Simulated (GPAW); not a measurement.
## MnCl2 monolayer: which magnetic order is lowest

Does MnCl2 monolayer prefer parallel or opposed moments, or none?

Method: LDA; plane waves with GPAW's PAW setups, scalar-relativistic, in GPAW 26.7.0.

## Step 1: The structure

The cell holds 3 atoms: 1 Mn and 2 Cl. Cell: a = 3.686 Å, b = 3.686 Å, c = 17.912 Å, α = 90.0°, β = 90.0°, γ = 120.0°. It derives from MnCl2. one layer cut from the bulk crystal, unrelaxed, 15 A of vacuum. Vacuum lies along c.

## Step 2: Run 1 (ferro +)

Parallel moments need no larger cell; this start tests for a ferromagnetic state only.

File order1.py:

```python
import json
import numpy as np
from ase import Atoms
from ase.parallel import paropen, parprint
from gpaw import GPAW

atoms = Atoms(['Mn', 'Cl', 'Cl'],
    cell=[[3.686, 0.0, 0.0],
         [-1.843, 3.19217, 0.0],
         [0.0, 0.0, 17.911667]],
    scaled_positions=[[0.0, 0.0, 0.5],
         [0.666667, 0.333333, 0.581278],
         [0.333333, 0.666667, 0.418722]],
    pbc=True,
    magmoms=[4.5, 0.0, 0.0])
atoms.calc = GPAW(mode={'name': 'pw', 'ecut': 550},
    xc='LDA',
    kpts={'size': (6, 6, 1), 'gamma': True},
    occupations={'name': 'fermi-dirac', 'width': 0.02},
    convergence={'density': 1e-05, 'energy': 1e-05},
    maxiter=200,
    symmetry={'tolerance': 1e-4},
    txt='order1.txt')
e = atoms.get_potential_energy(force_consistent=True)
res = {'free_energy': e, 'energy_sigma0': atoms.get_potential_energy(), 'fermi_energy': atoms.calc.get_fermi_level()}
res['moments'] = atoms.get_magnetic_moments().tolist()
res['total'] = atoms.get_magnetic_moment()
parprint('site moments (muB):', np.round(res['moments'], 3))
parprint(f"total moment: {res['total']:.3f} muB")
parprint(f'free energy: {e:.6f} eV')
atoms.calc.write('order1.gpw')
with paropen('results.json', 'w') as f:
    json.dump(res, f)
```

On the command line:

```console
OMP_NUM_THREADS=1 mpirun -n 2 gpaw python order1.py > order1.log
```

Numbers of over 12 decimals in the logs are rounded to 6 here.

Output:

```text
site moments (muB): [4.323 0.072 0.072]
total moment: 5.000 muB
free energy: -17.564523 eV

--- order1.txt ---
Input parameters:
  mode=PW(ecut=550),
  convergence={'density': 1e-05, 'energy': 1e-05},
  kpts=MonkhorstPack(size=(6, 6, 1), gamma=True),
  maxiter=200,
  occupations=Occupations(name='fermi-dirac', width=0.02),
  symmetry=Symmetry(tolerance=0.0001),
  xc=XC(name='LDA')

Diagonalizing LCAO Hamiltonian
Converting LCAO to pw mode

            Cl

       Mnl

Atoms  # Å, Bohr magnetons
|   | symbol |         x |        y |         z |    initial magnetic moments |
|---|--------|-----------|----------|-----------|-----------------------------|
| 0 |     Mn |  0.000000 | 0.000000 |  8.955834 | ( 0.0000,  0.0000,  4.5000) |
| 1 |     Cl |  1.843002 | 1.064056 | 10.411658 | ( 0.0000,  0.0000,  0.0000) |
| 2 |     Cl | -0.000002 | 2.128114 |  7.500009 | ( 0.0000,  0.0000,  0.0000) |

Unit cell  # Å
| periodic |         x |        y |         z |   lengths |     angles |
|----------|-----------|----------|-----------|-----------|------------|
|      yes |  3.686000 | 0.000000 |  0.000000 |  3.686000 |  90.000000 |
|      yes | -1.843000 | 3.192170 |  0.000000 |  3.686000 |  90.000000 |
|      yes |  0.000000 | 0.000000 | 17.911667 | 17.911667 | 119.999997 |

Number of symmetries: 12

BZ-sampling:
  Number of BZ points: 36
  Number of IBZ points: 7

  Monkhorst-Pack size: [6, 6, 1]
  Monkhorst-Pack shift: [0.083333, 0.083333, 0.0]

K-points  # in reciprocal-cell coordinates
|   |                                coordinates |     weight |
|---|--------------------------------------------|------------|
| 0 | (  0.00000000,   0.00000000,   0.00000000) | 0.02777778 |
| 1 | (  0.16666667,   0.00000000,   0.00000000) | 0.16666667 |
| 2 | (  0.33333333,  -0.16666667,   0.00000000) | 0.16666667 |
| 3 | (  0.33333333,   0.00000000,   0.00000000) | 0.16666667 |
| 4 | (  0.33333333,   0.33333333,   0.00000000) | 0.05555556 |
| 5 | (  0.50000000,   0.33333333,   0.00000000) | 0.33333333 |
| 6 | (  0.50000000,   0.50000000,   0.00000000) | 0.08333333 |

Plane wave coefficients: 6207
Cutoff: 550.0 eV

Spin-components: 2 (collinear spins)
Bands:           21
Projectors:      16
Spin-degeneracy: 1
Datatype:        complex128

Parallelization:
  kpt:    2
  domain: 1
  band:   1

Density:
  Valence electrons: 29.0
  Components: 2
  Grid points: [20 20 98]
  Charge: 0.0  # |e|

Potential:
  Grid points: [20 20 98]

species:
  Mn:
    name:    Manganese
    Z:       25.0
    valence: 15
    core:    10
    charge:  0.0  # [|e|]
    compensation charges:
      type: gauss
      rc: 0.38  # [Å]
      lmax: 2
    cutoffs:
      filter: 2.14  # [Å]
      core: 0.86  # [Å]
    projectors
    | kind |    occ | energy [eV] | rcut [Å] |
    |------|--------|-------------|----------|
    |   3s |  2.000 |     -85.387 |    1.275 |
    |   4s |  2.000 |      -5.282 |    1.275 |
    |   3p |  6.000 |     -54.493 |    1.281 |
    |   4p |  0.000 |      -1.471 |    1.281 |
    |   3d |  5.000 |      -7.009 |    1.138 |
    |    d |        |      20.203 |    1.138 |

    Using partial waves for Mn as LCAO basis

  Cl:
    name:    Chlorine
    Z:       17.0
    valence: 7
    core:    10
    charge:  0.0  # [|e|]
    compensation charges:
      type: gauss
      rc: 0.25  # [Å]
      lmax: 2
    cutoffs:
      filter: 1.40  # [Å]
      core: 1.49  # [Å]
    projectors
    | kind |    occ | energy [eV] | rcut [Å] |
    |------|--------|-------------|----------|
    |   3s |  2.000 |     -20.688 |    0.794 |
    |   3p |  5.000 |      -8.701 |    0.794 |
    |    s |        |       6.523 |    0.794 |
    |    p |        |      18.511 |    0.794 |
    |    d |        |       0.000 |    0.794 |

    Using partial waves for Cl as LCAO basis

Reference energy: -56493.731241  # eV

eigensolver:
  PPCG
  Converge bands: occupied
  niter=2

density mixing:
  MSR1-Mixer
  Pratt-step length: 0.05
  Maximum mixing coefficient: 0.75
  Old densities: 10
  SVD Regularization: 0.005
  Good broyden scale: 1.0
  Trust region scale: 1.0
  Backstep threshold: 4.0
  History deletion threshold: 6.0
  Fourier metric: weight=20.0, sigma=0.015

occupation numbers:
  Fermi-Dirac:
    width: 0.0200  # eV

poisson solver:
  ecut: 4400.0  # eV

xc functional:
  name: None

convergence criteria:
- Maximum integral of absolute [dens]ity change: 1e-05 electrons / valence electron
- Maximum [total energy] change in last 3 cyles: 1e-05 eV / valence electron
- Maximum integral of absolute [eigenst]ate change: 4e-08 eV^2 / valence electron
maximum number of iterations: 200

SCF iterations
|iter     |      energy | eigst |  dens |  magmom |
|---------|-------------|-------|-------|---------|
|iter:   1|       0s |  -17.658451 | +0.02 |       |  +4.5021|
|iter:   2|       1s |  -17.659066 | -1.28 | -1.17 |  +4.5270|
|iter:   3|       2s |  -17.573377 | -1.49 | -1.21 |  +4.8584|
|iter:   4|       3s |  -17.569369 | -1.99 | -1.77 |  +4.9294|
|iter:   5|       4s |  -17.565159 | -2.46 | -1.94 |  +4.9684|
|iter:   6|       6s |  -17.564478 | -3.01 | -2.34 |  +4.9978|
|iter:   7|       7s |  -17.564501 | -3.49 | -2.97 |  +5.0019|
|iter:   8|       8s |  -17.564514c| -3.85 | -3.40 |  +5.0001|
|iter:   9|       9s |  -17.564519c| -4.15 | -4.02 |  +5.0000|
|iter:  10|      10s |  -17.564521c| -4.46 | -4.54 |  +5.0000|
|iter:  11|      11s |  -17.564522c| -4.77 | -5.05c|  +5.0000|
|iter:  12|      12s |  -17.564523c| -5.11 | -5.71c|  +5.0000|
|iter:  13|      14s |  -17.564523c| -5.45 | -5.90c|  +5.0000|
|iter:  14|      15s |  -17.564523c| -5.81 | -5.50c|  +5.0000|
|iter:  15|      16s |  -17.564523c| -6.08 | -6.06c|  +5.0000|
|iter:  16|      17s |  -17.564523c| -6.34 | -6.10c|  +5.0000|
|iter:  17|      18s |  -17.564523c| -6.60 | -6.35c|  +5.0000|
|iter:  18|      19s |  -17.564523c| -6.89 | -6.39c|  +5.0000|
|iter:  19|      20s |  -17.564523c| -7.14 | -6.95c|  +5.0000|
|iter:  20|      21s |  -17.564523c| -7.36 | -6.51c|  +5.0000|
|iter:  21|      22s |  -17.564523c| -7.54c| -7.04c|  +5.0000|

Converged in 21 steps
Energy contributions relative to reference atoms: (reference = -56493.731241)

Energy contributions:
  Kinetic:          13.195762
  Coulomb:         -11.969869
  Zero:              0.149023
  External:          0.000000
  Xc:              -18.939439
  Entropy:          -0.000000
  Spinorbit:         0.000000
  ----------------------------
  Free energy:     -17.564523
  Extrapolated:    -17.564523

dipole moment: (-4.065138, -7.041026, 0.000020)  # |e|*Ang

Total magnetic moment: (0.000000, 0.000000, 5.000000)

Local magnetic moments
|        x |        y |        z |
|----------|----------|----------|
| 0.000000 | 0.000000 | 4.322844 |  # Mn   0
| 0.000000 | 0.000000 | 0.072165 |  # Cl   1
| 0.000000 | 0.000000 | 0.072165 |  # Cl   2

Fermi level: -3.081
Eigenvalues  # (at kpt = [0.000, 0.000, 0.000])
| band index |      eig [eV] | occ [0-1] |      eig [eV] | occ [0-1] |
|------------|---------------|-----------|---------------|-----------|
|          0 |       -83.688 |     1.000 |       -79.007 |     1.000 |
|        ... |               |           |               |           |
|          7 |        -7.374 |     1.000 |        -6.279 |     1.000 |
|          8 |        -7.374 |     1.000 |        -6.279 |     1.000 |
|          9 |        -6.000 |     1.000 |        -5.836 |     1.000 |
|         10 |        -5.601 |     1.000 |        -5.412 |     1.000 |
|         11 |        -5.601 |     1.000 |        -5.412 |     1.000 |
|         12 |        -5.585 |     1.000 |        -1.814 |     0.000 |
|         13 |        -5.585 |     1.000 |        -1.814 |     0.000 |
|         14 |        -5.216 |     1.000 |        -1.639 |     0.000 |
|         15 |        -3.624 |     1.000 |        -0.723 |     0.000 |
|         16 |        -3.624 |     1.000 |        -0.723 |     0.000 |
|         17 |        -0.239 |     0.000 |         0.391 |     0.000 |
|         18 |         1.307 |     0.000 |         1.755 |     0.000 |
|         19 |         2.724 |     0.000 |         2.792 |     0.000 |
|         20 |         2.747 |     0.000 |         2.834 |     0.000 |

Gap: 1.438 eV
Transition (v -> c):
  (s=0, k=0, n=16, [0.00, 0.00, 0.00]) -> (s=1, k=6, n=12, [0.50, 0.50, 0.00])
Direct/indirect transitions are different
Direct gap: 1.506 eV
Transition at: (s=0->1, k=6, n=16, [0.50, 0.50, 0.00])
```

It took 25 s on 2 MPI ranks of Arm Neoverse V2, shared host; peak memory 0.52 GiB.

Spin moment in the augmentation sphere by atom:

```csv
atom,spin moment in the augmentation sphere (μB)
Mn1,4.32
Cl2,0.07
Cl3,0.07
```

Read from the output:

```
magnetization : 5 μB
final state   : ferromagnetic
```

After 21 cycles the largest moment stands at 4.32 μB.

## Step 3: Order 2, typed as antiferro q=(0,1/2,0) +-

Another pattern of signs weighs the neighbour shells otherwise.

The cell is doubled to 6 atoms to hold this order. Its mesh is chosen so that both cells sample the same points.

File order2.py:

```python
import json
import numpy as np
from ase import Atoms
from ase.parallel import paropen, parprint
from gpaw import GPAW

atoms = Atoms(['Mn', 'Mn', 'Cl', 'Cl', 'Cl', 'Cl'],
    cell=[[3.686, 0.0, 0.0],
         [-3.686, 6.38434, 0.0],
         [0.0, 0.0, 17.911667]],
    scaled_positions=[[0.0, 0.0, 0.5],
         [0.0, 0.5, 0.5],
         [0.666667, 0.1666665, 0.581278],
         [0.666667, 0.6666665, 0.581278],
         [0.333333, 0.3333335, 0.418722],
         [0.333333, 0.8333335, 0.418722]],
    pbc=True,
    magmoms=[4.5, -4.5, 0.0, 0.0, 0.0, 0.0])
atoms.calc = GPAW(mode={'name': 'pw', 'ecut': 550},
    xc='LDA',
    kpts={'size': (6, 3, 1), 'gamma': True},
    occupations={'name': 'fermi-dirac', 'width': 0.02},
    convergence={'density': 1e-05, 'energy': 1e-05},
    maxiter=200,
    symmetry={'tolerance': 1e-4},
    txt='order2.txt')
e = atoms.get_potential_energy(force_consistent=True)
res = {'free_energy': e, 'energy_sigma0': atoms.get_potential_energy(), 'fermi_energy': atoms.calc.get_fermi_level()}
res['moments'] = atoms.get_magnetic_moments().tolist()
res['total'] = atoms.get_magnetic_moment()
parprint('site moments (muB):', np.round(res['moments'], 3))
parprint(f"total moment: {res['total']:.3f} muB")
parprint(f'free energy: {e:.6f} eV')
atoms.calc.write('order2.gpw')
with paropen('results.json', 'w') as f:
    json.dump(res, f)
```

On the command line:

```console
OMP_NUM_THREADS=1 mpirun -n 2 gpaw python order2.py > order2.log
```

Output:

```text
site moments (muB): [ 4.297 -4.297  0.023 -0.023 -0.023  0.023]
total moment: -0.000 muB
free energy: -35.162463 eV

--- order2.txt ---
Input parameters:
  mode=PW(ecut=550),
  convergence={'density': 1e-05, 'energy': 1e-05},
  kpts=MonkhorstPack(size=(6, 3, 1), gamma=True),
  maxiter=200,
  occupations=Occupations(name='fermi-dirac', width=0.02),
  symmetry=Symmetry(tolerance=0.0001),
  xc=XC(name='LDA')

Diagonalizing LCAO Hamiltonian
Converting LCAO to pw mode

               Cl

                 Cl
         MnCl

            Mnl

Atoms  # Å, Bohr magnetons
|   | symbol |         x |        y |         z |    initial magnetic moments |
|---|--------|-----------|----------|-----------|-----------------------------|
| 0 |     Mn |  0.000000 | 0.000000 |  8.955834 | ( 0.0000,  0.0000,  4.5000) |
| 1 |     Mn | -1.843000 | 3.192170 |  8.955834 | ( 0.0000,  0.0000, -4.5000) |
| 2 |     Cl |  1.843002 | 1.064056 | 10.411658 | ( 0.0000,  0.0000,  0.0000) |
| 3 |     Cl |  0.000002 | 4.256226 | 10.411658 | ( 0.0000,  0.0000,  0.0000) |
| 4 |     Cl | -0.000002 | 2.128114 |  7.500009 | ( 0.0000,  0.0000,  0.0000) |
| 5 |     Cl | -1.843002 | 5.320284 |  7.500009 | ( 0.0000,  0.0000,  0.0000) |

Unit cell  # Å
| periodic |         x |        y |         z |   lengths |     angles |
|----------|-----------|----------|-----------|-----------|------------|
|      yes |  3.686000 | 0.000000 |  0.000000 |  3.686000 |  90.000000 |
|      yes | -3.686000 | 6.384340 |  0.000000 |  7.372001 |  90.000000 |
|      yes |  0.000000 | 0.000000 | 17.911667 | 17.911667 | 119.999997 |

Number of symmetries: 2

BZ-sampling:
  Number of BZ points: 18
  Number of IBZ points: 10

  Monkhorst-Pack size: [6, 3, 1]
  Monkhorst-Pack shift: [0.083333, 0.0, 0.0]

Plane wave coefficients: 12400
Cutoff: 550.0 eV

Spin-components: 2 (collinear spins)
Bands:           39
Projectors:      32
Spin-degeneracy: 1
Datatype:        complex128

Parallelization:
  kpt:    2
  domain: 1
  band:   1

Density:
  Valence electrons: 58.0
  Components: 2
  Grid points: [20 40 98]
  Charge: 0.0  # |e|

Potential:
  Grid points: [20 40 98]

[... setups left out ...]
Reference energy: -112987.462481  # eV

eigensolver:
  PPCG
  Converge bands: occupied
  niter=2

density mixing:
  MSR1-Mixer
  Pratt-step length: 0.05
  Maximum mixing coefficient: 0.75
  Old densities: 10
  SVD Regularization: 0.005
  Good broyden scale: 1.0
  Trust region scale: 1.0
  Backstep threshold: 4.0
  History deletion threshold: 6.0
  Fourier metric: weight=20.0, sigma=0.015

occupation numbers:
  Fermi-Dirac:
    width: 0.0200  # eV

poisson solver:
  ecut: 4400.0  # eV

xc functional:
  name: None

convergence criteria:
- Maximum integral of absolute [dens]ity change: 1e-05 electrons / valence electron
- Maximum [total energy] change in last 3 cyles: 1e-05 eV / valence electron
- Maximum integral of absolute [eigenst]ate change: 4e-08 eV^2 / valence electron
maximum number of iterations: 200

SCF iterations
|iter     |      energy | eigst |  dens |  magmom |
|---------|-------------|-------|-------|---------|
|iter:   1|       0s |  -35.321306 | +0.09 |       |  +0.0000|
|iter:   2|       7s |  -35.355343 | -1.07 | -1.19 |  -0.0000|
|iter:   3|      14s |  -35.644522 | -0.98 | -1.24 |  -0.0000|
|iter:   4|      21s |  -35.155901 | -1.15 | -1.44 |  -0.0000|
|iter:   5|      27s |  -35.160991 | -2.17 | -1.76 |  -0.0000|
|iter:   6|      33s |  -35.162195 | -2.60 | -2.27 |  -0.0000|
|iter:   7|      39s |  -35.162341 | -3.02 | -2.88 |  +0.0000|
|iter:   8|      45s |  -35.162400c| -3.32 | -3.41 |  -0.0000|
|iter:   9|      52s |  -35.162428c| -3.58 | -4.11 |  +0.0000|
|iter:  10|      58s |  -35.162444c| -3.83 | -4.51 |  +0.0000|
|iter:  11|      64s |  -35.162453c| -4.07 | -5.03c|  +0.0000|
|iter:  12|      70s |  -35.162458c| -4.38 | -5.46c|  -0.0000|
|iter:  13|      76s |  -35.162461c| -4.66 | -5.55c|  -0.0000|
|iter:  14|      83s |  -35.162462c| -5.00 | -5.65c|  -0.0000|
|iter:  15|      89s |  -35.162463c| -5.23 | -6.06c|  +0.0000|
|iter:  16|      95s |  -35.162463c| -5.49 | -5.99c|  -0.0000|
|iter:  17|     101s |  -35.162463c| -5.71 | -5.99c|  -0.0000|
|iter:  18|     107s |  -35.162463c| -5.94 | -5.90c|  +0.0000|
|iter:  19|     113s |  -35.162463c| -6.15 | -6.30c|  -0.0000|
|iter:  20|     119s |  -35.162463c| -6.41 | -6.04c|  -0.0000|
|iter:  21|     126s |  -35.162463c| -6.68 | -6.13c|  +0.0000|
|iter:  22|     132s |  -35.162463c| -6.92 | -6.80c|  -0.0000|
|iter:  23|     137s |  -35.162463c| -7.17 | -6.82c|  -0.0000|
|iter:  24|     143s |  -35.162463c| -7.39 | -7.37c|  -0.0000|
|iter:  25|     147s |  -35.162463c| -7.54c| -7.43c|  -0.0000|

Converged in 25 steps
Energy contributions relative to reference atoms: (reference = -112987.462481)

Energy contributions:
  Kinetic:          25.275376
  Coulomb:         -23.097522
  Zero:              0.300903
  External:          0.000000
  Xc:              -37.641221
  Entropy:          -0.000000
  Spinorbit:         0.000000
  ----------------------------
  Free energy:     -35.162463
  Extrapolated:    -35.162463

dipole moment: (-8.132039, -14.085092, 0.000043)  # |e|*Ang

Total magnetic moment: (0.000000, 0.000000, -0.000000)

Local magnetic moments
|        x |        y |         z |
|----------|----------|-----------|
| 0.000000 | 0.000000 |  4.297166 |  # Mn   0
| 0.000000 | 0.000000 | -4.297166 |  # Mn   1
| 0.000000 | 0.000000 |  0.023056 |  # Cl   2
| 0.000000 | 0.000000 | -0.023056 |  # Cl   3
| 0.000000 | 0.000000 | -0.023056 |  # Cl   4
| 0.000000 | 0.000000 |  0.023056 |  # Cl   5

Fermi level: -2.642
Eigenvalues  # (at kpt = [0.000, 0.000, 0.000])
| band index |      eig [eV] | occ [0-1] |      eig [eV] | occ [0-1] |
|------------|---------------|-----------|---------------|-----------|
|          0 |       -83.690 |     1.000 |       -83.690 |     1.000 |
|        ... |               |           |               |           |
|         21 |        -5.919 |     1.000 |        -5.919 |     1.000 |
|         22 |        -5.533 |     1.000 |        -5.533 |     1.000 |
|         23 |        -5.505 |     1.000 |        -5.505 |     1.000 |
|         24 |        -5.505 |     1.000 |        -5.505 |     1.000 |
|         25 |        -5.229 |     1.000 |        -5.229 |     1.000 |
|         26 |        -5.153 |     1.000 |        -5.153 |     1.000 |
|         27 |        -3.775 |     1.000 |        -3.775 |     1.000 |
|         28 |        -3.684 |     1.000 |        -3.684 |     1.000 |
|         29 |        -1.992 |     0.000 |        -1.992 |     0.000 |
|         30 |        -1.499 |     0.000 |        -1.499 |     0.000 |
|         31 |        -1.474 |     0.000 |        -1.474 |     0.000 |
|         32 |        -0.740 |     0.000 |        -0.740 |     0.000 |
|         33 |        -0.630 |     0.000 |        -0.630 |     0.000 |
|         34 |         0.020 |     0.000 |         0.020 |     0.000 |
|         35 |         1.444 |     0.000 |         1.444 |     0.000 |
|         36 |         1.515 |     0.000 |         1.515 |     0.000 |
|        ... |               |           |               |           |
|         38 |         2.763 |     0.000 |         2.763 |     0.000 |

Gap: 1.683 eV
Transition (v -> c):
  (s=1, k=0, n=28, [0.00, 0.00, 0.00]) -> (s=1, k=1, n=29, [0.00, 0.33, 0.00])
Direct/indirect transitions are different
Direct gap: 1.692 eV
Transition at: (s=1, k=0, n=28, [0.00, 0.00, 0.00])
```

The job ended after 2.6 min (2 MPI ranks; peak memory 0.88 GiB).

Spin moment in the augmentation sphere by atom:

```csv
atom,spin moment in the augmentation sphere (μB)
Mn1,4.30
Mn2,-4.30
Cl3,0.02
Cl4,-0.02
Cl5,-0.02
Cl6,0.02
```

Read from the output:

| Quantity | Value |
| --- | --- |
| magnetization | 0 μB |
| final state | antiferromagnetic |

It lies 16.7 meV a seeded atom under the first start, and its largest moment is 4.30 μB against 4.32 μB.

[end of part 1 of 2]

[Logs and program files are shortened in this print: banners, set-up blocks, solver, clock and traceback lines can be left out without a mark of their own.]

[Logs are printed without paths, hosts, clocks, repeated set-up lines and the standing remarks that a program may print on its own settings, such as how far it seeks lower states.]

[Hosts, paths, dates, database ids (printed as entryN), source tags and the programs' standing remarks are cut or masked in the printed files.]

[Where a cell is said to come from a database of computed structures, the database is the Materials Project.]
